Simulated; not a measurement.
## NaGeF3 (model cell, started as cubic perovskite with Ge in the octahedra), mode at Γ of 237.6i cm⁻¹, pattern of space group no. 38: energy from the parent against largest atomic shift, fitted and tested on a withheld row

System: NaGeF3 (model cell, started as cubic perovskite with Ge in the octahedra), mode at Γ of 237.6i cm⁻¹, pattern of space group no. 38, 1 Na, 1 Ge and 3 F in the cell. Cell as run: a = 4.341, b = 4.341, c = 4.341 Å, angles 90.0, 90.0, 90.0°, 5 atoms. From the study “What NaGeF3 (model cell, started as cubic perovskite with Ge in the octahedra) distorts into”.

Method: DFT PBEsol, scalar-relativistic, plane waves, PAW; PAW set soft_1. Settings shared by all rows: cutoff 420 eV. Each path keeps the symmetry of its pattern, so a lower phase may lie along a pattern not tried. The q mesh stands for a supercell only 8.7 Å across, so branches between the solved wavevectors are rough. The starting cell was built on a prototype and not taken from a measurement, so the phase need not exist.

Computed values, one withheld:

```csv
largest atomic shift (Å),energy from the parent (meV/atom)
0,0.0
0.04,-1.4
0.08,-5.4
0.14,-14.6
0.22,?
0.32,-17.5
0.45,104.8
```

Q: What energy from the parent should the row at largest atomic shift = 0.22 Å hold? Fit a suitable law to the other rows.

**Law.** Measured from the parent, where it is zero, the energy is expanded in even powers of the amplitude, as for a mode whose two signs are alike. In symbols, E = c2 u² + c4 u⁴ + c6 u⁶, with energy from the parent in meV/atom.

**Fit.** Least squares on 5 rows gives c2 = -882.502, c4 = 6985.74 and c6 = -355.527.

```csv
largest atomic shift (Å),computed,fit,computed − fit
0.04,-1.4,-1.39,-0.01
0.08,-5.4,-5.36,-0.04
0.14,-14.6,-14.62,0.02
0.32,-17.5,-17.50,0.00
0.45,104.8,104.80,0.00
```

The quadratic term is negative, so the parent is unstable along this mode; the fit's minimum lies at u = 0.252 Å, 28 meV/atom down.

**Prediction.** At largest atomic shift = 0.22 Å the law predicts -26.39 meV/atom. The computed value is -26.1 meV/atom, 0.29 above the prediction (1.1 % of it). The row lies between fitted rows, so this is an interpolation. The miss is 15 times the rms residual of the fit, 0.02.

Measured cost of this study's runs, whether or not they are used above (PBEsol, NaGeF3, 5 atoms, cutoff 420 eV), all on 8 threads of Arm Neoverse V1, shared host:

| run | k-mesh | q-mesh | runs | wall time |
| --- | --- | --- | --- | --- |
| SCF | 4×4×4 | – | 1 | 1.1 s |
| cell relaxation | 6×6×6 | – | 3 | 3.4 to 5.3 s each |
| cell relaxation | 8×8×8 | – | 1 | 2.5 s |
| DFPT phonons | 8×8×8 | – | 1 | 46 s |
| cell relaxation | 12×12×12 | – | 3 | 4.1 s to 4.2 min each |
| DFPT phonons | 12×12×12 | – | 1 | 1.9 min |
| DFPT phonons | 12×12×12 | 2×2×2 | 1 | 3.2 min |
| SCF | 12×12×12 | – | 22 | 1.8 to 13 s each |
| cell relaxation | 6×6×4 | – | 1 | 15 s |
| DFPT phonons | 6×6×4 | – | 1 | 44 s |
| DFPT phonons | 6×6×6 | – | 1 | 47 s |

[Logs are printed without paths, hosts, clocks, repeated set-up lines and the standing remarks that a program may print on its own settings, such as how far it seeks lower states.]

[Hosts, paths, dates, database ids (printed as entryN), source tags and the programs' standing remarks are cut or masked in the printed files.]
